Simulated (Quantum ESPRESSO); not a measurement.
**MnNi3: parallel and opposed starts**

Does MnNi3 prefer parallel or opposed moments?

Program: Quantum ESPRESSO 7.5. Level of theory: PBEsol; plane waves with GBRV 1.5 PBEsol potentials, no spin-orbit coupling. Results are calculated unless marked as measured.

## 1. The starting structure

The structure is cubic, space group Pm-3m (No. 221). The conventional cell has a = 3.593 Å, b = 3.593 Å, c = 3.593 Å, α = 90.00°, β = 90.00°, γ = 90.00°. Nearest to Mn lie 12 Ni at 2.54 Å. Nearest to Ni lie 4 Mn at 2.54 Å and 8 Ni at 2.54 Å. Farther neighbours are not listed.

As a file:

```cif
data_structure
_symmetry_space_group_name_H-M 'P 1'
_symmetry_Int_Tables_number 1
_cell_length_a 3.5930
_cell_length_b 3.5930
_cell_length_c 3.5930
_cell_angle_alpha 90.000
_cell_angle_beta 90.000
_cell_angle_gamma 90.000
_cell_volume 46.38
loop_
_atom_site_label
_atom_site_type_symbol
_atom_site_fract_x
_atom_site_fract_y
_atom_site_fract_z
_atom_site_occupancy
Mn1 Mn 0.00000 0.00000 0.00000 1
Ni2 Ni 0.00000 0.50000 0.50000 1
Ni3 Ni 0.50000 0.00000 0.50000 1
Ni4 Ni 0.50000 0.50000 0.00000 1
```

The cell comes from the Crystallography Open Database.

## 2. Run 1 (ferro ++++)

The signs are those of the starting moments on the seeded atoms, the atoms that are given a moment.

Input file pw.in:

```
&CONTROL
  calculation = 'scf'
  prefix = 'pwscf'
  outdir = './tmp'
  pseudo_dir = './pseudo'
  disk_io = 'nowf'
/
&SYSTEM
  ibrav = 0
  celldm(1) = 8
  nat = 4
  ntyp = 2
  ecutwfc = 40
  ecutrho = 280
  nbnd = 48
  occupations = 'smearing'
  smearing = 'fd'
  degauss = 0.00367493
  nspin = 2
  starting_magnetization(1) = 0.2333
  starting_magnetization(2) = 0.0556
/
&ELECTRONS
  conv_thr = 8d-09
  electron_maxstep = 150
  mixing_beta = 0.3
/
ATOMIC_SPECIES
Mn     54.9380 mn_pbesol_v1.5.uspp.F.UPF
Ni     58.6934 ni_pbesol_v1.4.uspp.F.UPF
CELL_PARAMETERS alat
   0.8487232457225    0.0000000000000    0.0000000000000
   0.0000000000000    0.8487232457225    0.0000000000000
   0.0000000000000    0.0000000000000    0.8487232457225
ATOMIC_POSITIONS crystal
Mn      0.0000000000    0.0000000000    0.0000000000
Ni      0.0000000000    0.5000000000    0.5000000000
Ni      0.5000000000    0.0000000000    0.5000000000
Ni      0.5000000000    0.5000000000    0.0000000000
K_POINTS automatic
10 10 10 0 0 0
```

On the command line:

```bash
$ OMP_NUM_THREADS=1 mpirun -n 4 pw.x -nk 4 -in pw.in > pw.out
```

What it wrote:

```text
Program PWSCF v.7.5 starts

     Message from routine setup:
     using ibrav=0 with symmetry is DISCOURAGED, use correct ibrav instead

     K-points division:     npool     =       4
     Subspace diagonalization in iterative solution of the eigenvalue problem:

     G-vector sticks info
     --------------------
     sticks:   dense  smooth     PW     G-vecs:    dense   smooth      PW
     Sum        1033     593    185                24837    10779    1935

     Using Slab Decomposition

     bravais-lattice index     =            0
     lattice parameter (alat)  =       8.0000  a.u.
     unit-cell volume          =     313.0172 (a.u.)^3
     number of atoms/cell      =            4
     number of atomic types    =            2
     number of electrons       =        69.00
     number of Kohn-Sham states=           48
     kinetic-energy cutoff     =      40.0000  Ry
     charge density cutoff     =     280.0000  Ry
     scf convergence threshold =      8.0E-09
     mixing beta               =       0.3000
     number of iterations used =            8  plain     mixing
     Exchange-correlation= SLA  PW   PSX  PSC
                           (   1   4  10   8   0   0   0)

     celldm(1)=   8.000000  celldm(2)=   0.000000  celldm(3)=   0.000000
     celldm(4)=   0.000000  celldm(5)=   0.000000  celldm(6)=   0.000000

     crystal axes: (cart. coord. in units of alat)
               a(1) = (   0.848723   0.000000   0.000000 )
               a(2) = (   0.000000   0.848723   0.000000 )
               a(3) = (   0.000000   0.000000   0.848723 )

     reciprocal axes: (cart. coord. in units 2 pi/alat)
               b(1) = (  1.178240  0.000000  0.000000 )
               b(2) = (  0.000000  1.178240  0.000000 )
               b(3) = (  0.000000  0.000000  1.178240 )

     PseudoPot. # 1 for Mn read from file:
     mn_pbesol_v1.5.uspp.F.UPF
     Pseudo is Ultrasoft + core correction, Zval = 15.0
     Generated by new atomic code, or converted to UPF format
     Using radial grid of  859 points,  6 beta functions with:
                l(1) =   0
                l(2) =   0
                l(3) =   1
                l(4) =   1
                l(5) =   2
                l(6) =   2
     Q(r) pseudized with  8 coefficients,  rinner =    0.950   0.950   0.950
                                                       0.950   0.950

     PseudoPot. # 2 for Ni read from file:
     ni_pbesol_v1.4.uspp.F.UPF
     Pseudo is Ultrasoft + core correction, Zval = 18.0
     Generated by new atomic code, or converted to UPF format
     Using radial grid of  865 points,  6 beta functions with:
                l(1) =   0
                l(2) =   0
                l(3) =   1
                l(4) =   1
                l(5) =   2
                l(6) =   2
     Q(r) pseudized with 10 coefficients,  rinner =    0.980   0.980   0.980
                                                       0.980   0.980

     atomic species   valence    mass     pseudopotential
     Mn               15.00    54.93800     Mn( 1.00)
     Ni               18.00    58.69340     Ni( 1.00)

     Starting magnetic structure
     atomic species   magnetization
     Mn              0.233
     Ni              0.056

     48 Sym. Ops., with inversion, found

   Cartesian axes

     site n.     atom                  positions (alat units)
         1        Mn     tau(   1) = (   0.0000000   0.0000000   0.0000000  )
         2        Ni     tau(   2) = (   0.0000000   0.4243616   0.4243616  )
         3        Ni     tau(   3) = (   0.4243616   0.0000000   0.4243616  )
         4        Ni     tau(   4) = (   0.4243616   0.4243616   0.0000000  )

     number of k points=    56  Fermi-Dirac smearing, width (Ry)=  0.0037
                       cart. coord. in units 2pi/alat
        k(    1) = (   0.0000000   0.0000000   0.0000000), wk =   0.0010000
        k(    2) = (   0.0000000   0.0000000   0.1178240), wk =   0.0060000
        k(    3) = (   0.0000000   0.0000000   0.2356481), wk =   0.0060000
        k(    4) = (   0.0000000   0.0000000   0.3534721), wk =   0.0060000
        k(    5) = (   0.0000000   0.0000000   0.4712962), wk =   0.0060000
        [... 51 further k-points ...]

     Dense  grid:    24837 G-vectors     FFT dimensions: (  40,  40,  40)

     Smooth grid:    10779 G-vectors     FFT dimensions: (  27,  27,  27)

     Check: negative core charge=   -0.000039
     Generating pointlists ...
     new r_m :   0.2476 (alat units)  1.9805 (a.u.) for type    1
     new r_m :   0.2476 (alat units)  1.9805 (a.u.) for type    2

     Initial potential from superposition of free atoms

     starting charge      62.4999, renormalised to      69.0000
     Starting wfcs are   52 randomized atomic wfcs

     Self-consistent Calculation

     iteration #  1     ecut=    40.00 Ry     beta= 0.30
     Davidson diagonalization with overlap
     ethr =  1.00E-02,  avg # of iterations =  3.9

     total energy              =   -1216.75581214 Ry
     estimated scf accuracy    <      97.23421842 Ry

     total magnetization       =     2.19 Bohr mag/cell
     absolute magnetization    =     2.20 Bohr mag/cell

     iteration #  2     ecut=    40.00 Ry     beta= 0.30
     Davidson diagonalization with overlap
     ethr =  1.00E-02,  avg # of iterations =  3.0

     total energy              =   -1236.53473835 Ry
     estimated scf accuracy    <      42.35031661 Ry

     total magnetization       =     0.24 Bohr mag/cell
     absolute magnetization    =     0.29 Bohr mag/cell

     iteration #  3     ecut=    40.00 Ry     beta= 0.30
     Davidson diagonalization with overlap
     ethr =  1.00E-02,  avg # of iterations =  3.0

     total energy              =   -1239.60496744 Ry
     estimated scf accuracy    <       3.39354426 Ry

     total magnetization       =     5.14 Bohr mag/cell
     absolute magnetization    =     5.32 Bohr mag/cell

     [... further iterations left out ...]

     iteration # 17     ecut=    40.00 Ry     beta= 0.30
     Davidson diagonalization with overlap
     ethr =  2.97E-07,  avg # of iterations =  1.1

     negative rho (up, down):  0.000E+00 3.086E-05

     total energy              =   -1240.35175143 Ry
     estimated scf accuracy    <       0.00000163 Ry

     total magnetization       =     4.98 Bohr mag/cell
     absolute magnetization    =     5.40 Bohr mag/cell

     iteration # 18     ecut=    40.00 Ry     beta= 0.30
     Davidson diagonalization with overlap
     ethr =  2.37E-09,  avg # of iterations =  2.0

     negative rho (up, down):  0.000E+00 2.996E-05

     total energy              =   -1240.35175236 Ry
     estimated scf accuracy    <       0.00000022 Ry

     total magnetization       =     4.99 Bohr mag/cell
     absolute magnetization    =     5.40 Bohr mag/cell

     iteration # 19     ecut=    40.00 Ry     beta= 0.30
     Davidson diagonalization with overlap
     ethr =  3.19E-10,  avg # of iterations =  1.8

     negative rho (up, down):  0.000E+00 3.008E-05

     total energy              =   -1240.35175248 Ry
     estimated scf accuracy    <       0.00000011 Ry

     total magnetization       =     4.98 Bohr mag/cell
     absolute magnetization    =     5.40 Bohr mag/cell

     iteration # 20     ecut=    40.00 Ry     beta= 0.30
     Davidson diagonalization with overlap
     ethr =  1.56E-10,  avg # of iterations =  1.1

     negative rho (up, down):  0.000E+00 3.007E-05

     Magnetic moment per site  (integrated on atomic sphere of radius R)
     atom   1 (R=0.248)  charge= 13.3449  magn=  3.2161
     atom   2 (R=0.248)  charge= 16.8031  magn=  0.5993
     atom   3 (R=0.248)  charge= 16.8031  magn=  0.5993
     atom   4 (R=0.248)  charge= 16.8031  magn=  0.5993

     End of self-consistent calculation

     Number of k-points >= 100: set verbosity='high' to print the bands.

     the Fermi energy is    16.8012 ev

!    total energy              =   -1240.35175253 Ry
     estimated scf accuracy    <          2.7E-09 Ry
     smearing contrib. (-TS)   =      -0.00246998 Ry
     internal energy E=F+TS    =   -1240.34928255 Ry

     The total energy is F=E-TS. E is the sum of the following terms:
     one-electron contribution =    -686.48079102 Ry
     hartree contribution      =     383.97455779 Ry
     xc contribution           =    -131.87481277 Ry
     ewald contribution        =    -805.96823655 Ry

     total magnetization       =     4.98 Bohr mag/cell
     absolute magnetization    =     5.40 Bohr mag/cell

     convergence has been achieved in  20 iterations

=------------------------------------------------------------------------------=
   JOB DONE.
=------------------------------------------------------------------------------=
```

Wall time 51 s (4 MPI ranks of Intel Xeon at 2.70GHz, shared host); peak memory 0.46 GiB.

Spin moment in the atom's sphere by atom:

```tsv
atom	spin moment in the atom's sphere (μB)
Mn1	3.22
Ni2	0.60
Ni3	0.60
Ni4	0.60
```

This step gave:

```
smearing term TS       : 0.03361 eV
magnetization          : 4.984 μB
absolute magnetization : 5.402 μB
final state            : ferromagnetic
```

## 3. Run 2, typed as antiferro q=(0,1/2,1/2) +−+−+−+−

The cell is doubled to 8 atoms to hold this order. The wavevector q is in fractions of the reciprocal vectors of the crystal's primitive cell, as the cells of these inputs are built from it; moments change sign between cells as cos(2π q·R).

Input file pw.in:

```
&CONTROL
  calculation = 'scf'
  prefix = 'pwscf'
  outdir = './tmp'
  pseudo_dir = './pseudo'
  disk_io = 'nowf'
/
&SYSTEM
  ibrav = 0
  celldm(1) = 8
  nat = 8
  ntyp = 4
  ecutwfc = 40
  ecutrho = 280
  nbnd = 84
  occupations = 'smearing'
  smearing = 'fd'
  degauss = 0.00367493
  nspin = 2
  starting_magnetization(1) = 0.2333
  starting_magnetization(2) = -0.2333
  starting_magnetization(3) = 0.0556
  starting_magnetization(4) = -0.0556
/
&ELECTRONS
  conv_thr = 1.6d-08
  electron_maxstep = 150
  mixing_beta = 0.3
/
ATOMIC_SPECIES
Mn1    54.9380 mn_pbesol_v1.5.uspp.F.UPF
Mn2    54.9380 mn_pbesol_v1.5.uspp.F.UPF
Ni1    58.6934 ni_pbesol_v1.4.uspp.F.UPF
Ni2    58.6934 ni_pbesol_v1.4.uspp.F.UPF
CELL_PARAMETERS alat
   0.8487232457225    0.0000000000000    0.0000000000000
   0.0000000000000    1.6974464914451    0.0000000000000
   0.0000000000000    0.8487232457225    0.8487232457225
ATOMIC_POSITIONS crystal
Mn1     0.0000000000    0.0000000000    0.0000000000
Mn2     0.0000000000    0.5000000000    0.0000000000
Ni1     0.0000000000    0.0000000000    0.5000000000
Ni2     0.0000000000    0.5000000000    0.5000000000
Ni1     0.5000000000    0.7500000000    0.5000000000
Ni2     0.5000000000    0.2500000000    0.5000000000
Ni1     0.5000000000    0.2500000000    0.0000000000
Ni2     0.5000000000    0.7500000000    0.0000000000
K_POINTS automatic
10 5 10 0 0 0
```

What it wrote:

```text
[banner, memory and clock lines left out]
Program PWSCF v.7.5 starts

     Message from routine setup:
     using ibrav=0 with symmetry is DISCOURAGED, use correct ibrav instead

     bravais-lattice index     =            0
     lattice parameter (alat)  =       8.0000  a.u.
     unit-cell volume          =     626.0345 (a.u.)^3
     number of atoms/cell      =            8
     number of atomic types    =            4
     number of electrons       =       138.00
     number of Kohn-Sham states=           84
     kinetic-energy cutoff     =      40.0000  Ry
     charge density cutoff     =     280.0000  Ry
     scf convergence threshold =      1.6E-08
     mixing beta               =       0.3000
     number of iterations used =            8  plain     mixing
     Exchange-correlation= SLA  PW   PSX  PSC
                           (   1   4  10   8   0   0   0)

     celldm(1)=   8.000000  celldm(2)=   0.000000  celldm(3)=   0.000000
     celldm(4)=   0.000000  celldm(5)=   0.000000  celldm(6)=   0.000000

     crystal axes: (cart. coord. in units of alat)
               a(1) = (   0.848723   0.000000   0.000000 )
               a(2) = (   0.000000   1.697446   0.000000 )
               a(3) = (   0.000000   0.848723   0.848723 )

     reciprocal axes: (cart. coord. in units 2 pi/alat)
               b(1) = (  1.178240  0.000000  0.000000 )
               b(2) = (  0.000000  0.589120 -0.589120 )
               b(3) = (  0.000000  0.000000  1.178240 )

     PseudoPot. # 1 for Mn read from file:
     mn_pbesol_v1.5.uspp.F.UPF
     Pseudo is Ultrasoft + core correction, Zval = 15.0

     PseudoPot. # 2 for Mn read from file:
     mn_pbesol_v1.5.uspp.F.UPF
     Pseudo is Ultrasoft + core correction, Zval = 15.0

     PseudoPot. # 3 for Ni read from file:
     ni_pbesol_v1.4.uspp.F.UPF
     Pseudo is Ultrasoft + core correction, Zval = 18.0

     PseudoPot. # 4 for Ni read from file:
     ni_pbesol_v1.4.uspp.F.UPF
     Pseudo is Ultrasoft + core correction, Zval = 18.0

     atomic species   valence    mass     pseudopotential
     Mn1              15.00    54.93800     Mn( 1.00)
     Mn2              15.00    54.93800     Mn( 1.00)
     Ni1              18.00    58.69340     Ni( 1.00)
     Ni2              18.00    58.69340     Ni( 1.00)

     Starting magnetic structure
     atomic species   magnetization
     Mn1             0.233
     Mn2            -0.233
     Ni1             0.056
     Ni2            -0.056

      4 Sym. Ops. (no inversion) found

   Cartesian axes

     site n.     atom                  positions (alat units)
         1        Mn1    tau(   1) = (   0.0000000   0.0000000   0.0000000  )
         2        Mn2    tau(   2) = (   0.0000000   0.8487232   0.0000000  )
         3        Ni1    tau(   3) = (   0.0000000   0.4243616   0.4243616  )
         4        Ni2    tau(   4) = (   0.0000000   1.2730849   0.4243616  )
         5        Ni1    tau(   5) = (   0.4243616   1.6974465   0.4243616  )
         6        Ni2    tau(   6) = (   0.4243616   0.8487232   0.4243616  )
         7        Ni1    tau(   7) = (   0.4243616   0.4243616   0.0000000  )
         8        Ni2    tau(   8) = (   0.4243616   1.2730849   0.0000000  )

     number of k points=   108  Fermi-Dirac smearing, width (Ry)=  0.0037

     Number of k-points >= 100: set verbosity='high' to print them.

     Dense  grid:    49537 G-vectors     FFT dimensions: (  40,  75,  54)

     Smooth grid:    21483 G-vectors     FFT dimensions: (  27,  60,  40)

     Check: negative core charge=   -0.000039
     Generating pointlists ...
     new r_m :   0.2476 (alat units)  1.9805 (a.u.) for type    1
     new r_m :   0.2476 (alat units)  1.9805 (a.u.) for type    2
     new r_m :   0.2476 (alat units)  1.9805 (a.u.) for type    3
     new r_m :   0.2476 (alat units)  1.9805 (a.u.) for type    4

     Initial potential from superposition of free atoms

     starting charge     124.9998, renormalised to     138.0000
     Starting wfcs are  104 randomized atomic wfcs

     Self-consistent Calculation

     iteration #  1     ecut=    40.00 Ry     beta= 0.30
     Davidson diagonalization with overlap
     ethr =  1.00E-02,  avg # of iterations =  3.0

     total energy              =   -2432.66135385 Ry
     estimated scf accuracy    <     196.24756747 Ry

     total magnetization       =    -0.00 Bohr mag/cell
     absolute magnetization    =     4.23 Bohr mag/cell

     iteration #  2     ecut=    40.00 Ry     beta= 0.30
     Davidson diagonalization with overlap
     ethr =  1.00E-02,  avg # of iterations =  3.1

     total energy              =   -2473.12969178 Ry
     estimated scf accuracy    <      85.53941004 Ry

     total magnetization       =     0.00 Bohr mag/cell
     absolute magnetization    =     0.49 Bohr mag/cell

     [... further iterations left out ...]

     iteration # 55     ecut=    40.00 Ry     beta= 0.30
     Davidson diagonalization with overlap
     ethr =  5.16E-11,  avg # of iterations =  2.0

     negative rho (up, down):  0.000E+00 1.547E-05

     total energy              =   -2480.67661312 Ry
     estimated scf accuracy    <       0.00000002 Ry

     total magnetization       =    -0.00 Bohr mag/cell
     absolute magnetization    =     7.31 Bohr mag/cell

     iteration # 56     ecut=    40.00 Ry     beta= 0.30
     Davidson diagonalization with overlap
     ethr =  1.27E-11,  avg # of iterations =  2.0

     negative rho (up, down):  0.000E+00 1.545E-05

     Magnetic moment per site  (integrated on atomic sphere of radius R)
     atom   1 (R=0.248)  charge= 13.3276  magn=  3.2128
     atom   2 (R=0.248)  charge= 13.3280  magn= -3.2128
     atom   3 (R=0.248)  charge= 16.8098  magn= -0.0004
     atom   4 (R=0.248)  charge= 16.8102  magn=  0.0002
     atom   5 (R=0.248)  charge= 16.8152  magn= -0.0002
     atom   6 (R=0.248)  charge= 16.8151  magn=  0.0002
     atom   7 (R=0.248)  charge= 16.8152  magn= -0.0002
     atom   8 (R=0.248)  charge= 16.8152  magn=  0.0002

     End of self-consistent calculation

     Number of k-points >= 100: set verbosity='high' to print the bands.

     the Fermi energy is    16.8187 ev

!    total energy              =   -2480.67661313 Ry
     estimated scf accuracy    <       0.00000001 Ry
     smearing contrib. (-TS)   =      -0.00853843 Ry
     internal energy E=F+TS    =   -2480.66807470 Ry

     The total energy is F=E-TS. E is the sum of the following terms:
     one-electron contribution =   -1373.35472521 Ry
     hartree contribution      =     768.33189506 Ry
     xc contribution           =    -263.70877146 Ry
     ewald contribution        =   -1611.93647310 Ry

     total magnetization       =    -0.00 Bohr mag/cell
     absolute magnetization    =     7.31 Bohr mag/cell

     convergence has been achieved in  56 iterations
```

Wall time 21 min (4 MPI ranks); peak memory 1.3 GiB.

Spin moment in the atom's sphere by atom:

```tsv
atom	spin moment in the atom's sphere (μB)
Mn1	3.21
Mn2	-3.21
Ni3	0.00
Ni4	0.00
Ni5	0.00
Ni6	0.00
Ni7	0.00
Ni8	0.00
```

Read from the output:

```yaml
smearing_term_ts: 0.1162 eV
magnetization: 0 μB
absolute_magnetization: 7.308 μB
final_state: antiferromagnetic
```

The typed signs were not kept.

[end of part 1 of 2]

[Logs and program files are shortened in this print: banners, set-up blocks, solver, clock and traceback lines can be left out without a mark of their own.]

[Logs are printed without paths, hosts, clocks, repeated set-up lines and the standing remarks that a program may print on its own settings, such as how far it seeks lower states.]

[Hosts, paths, dates, database ids (printed as entryN), source tags and the programs' standing remarks are cut or masked in the printed files.]

[Where a cell is said to come from a database of computed structures, the database is the Materials Project.]
